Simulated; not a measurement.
**KCr2Se4, from a guessed structure to a relaxed one**

It takes space group P-6m2 (No. 187, hexagonal). Conventional cell: a = 3.796 Å, b = 3.796 Å, c = 12.984 Å, α = 90.00°, β = 90.00°, γ = 120.00°. Nearest to Se lie 3 Cr at 2.52 Å. Nearest to Se lie 3 Cr at 2.58 Å and 3 K at 3.25 Å. Nearest to Cr lie 6 Se at 2.52 to 2.58 Å. K has 6 Se at 3.25 Å nearest. Farther neighbours and most contacts between anions are not listed.

```xyz
7
Lattice="3.7956 0.0000 0.0000 -1.8978 3.2871 0.0000 0.0000 0.0000 12.9838" Properties=species:S:1:pos:R:3 pbc="T T T"
Se    0.0000    0.0000    4.9971
Se    1.8978    1.0957    2.4038
Se    1.8978    1.0957   10.5799
Se    0.0000    0.0000    7.9867
Cr    0.0000    2.1914    3.7600
Cr    0.0000    2.1914    9.2237
K     0.0000    0.0000    0.0000
```

| Property | Result |
| --- | --- |
| method | DFT, PBE, plane-wave PAW, files of the set soft_1, scalar-relativistic, ferromagnetic start, cell and ions relaxed at zero pressure; PAW set soft_1 |
| program | unnamed code |
| settings | cutoff 420 eV, 8×8×2 k-mesh, Fermi-Dirac occupations, smearing width 0.05 eV, collinear spin, PAW set soft 1, starting moments 0 0 0 0 3 3 0 μB |
| cost | 1 run, 2.9 min in all on 4 threads of Arm Neoverse V2, shared host (the runs of this entry) |
| notes | The run is spin-polarised, with a total moment of 5.43 μB a cell (absolute 6.83). |
| space group, relaxed | P-6m2 |
| conventional cell | a = 3.796, b = 3.796, c = 12.984 Å; α = 90.0°, β = 90.0°, γ = 120.0° |
| volume per atom | 23.14 Å³ (guess 25.37) |
| total moment | 5.43 μB in the cell of 7 atoms |

KCr2Se4 relaxes to P-6m2 with a = 3.796, b = 3.796 and c = 12.984 Å. The guessed volume was 10 % too large.

[Logs are printed without paths, hosts, clocks, repeated set-up lines and the standing remarks that a program may print on its own settings, such as how far it seeks lower states.]

[Hosts, paths, dates, database ids (printed as entryN), source tags and the programs' standing remarks are cut or masked in the printed files.]
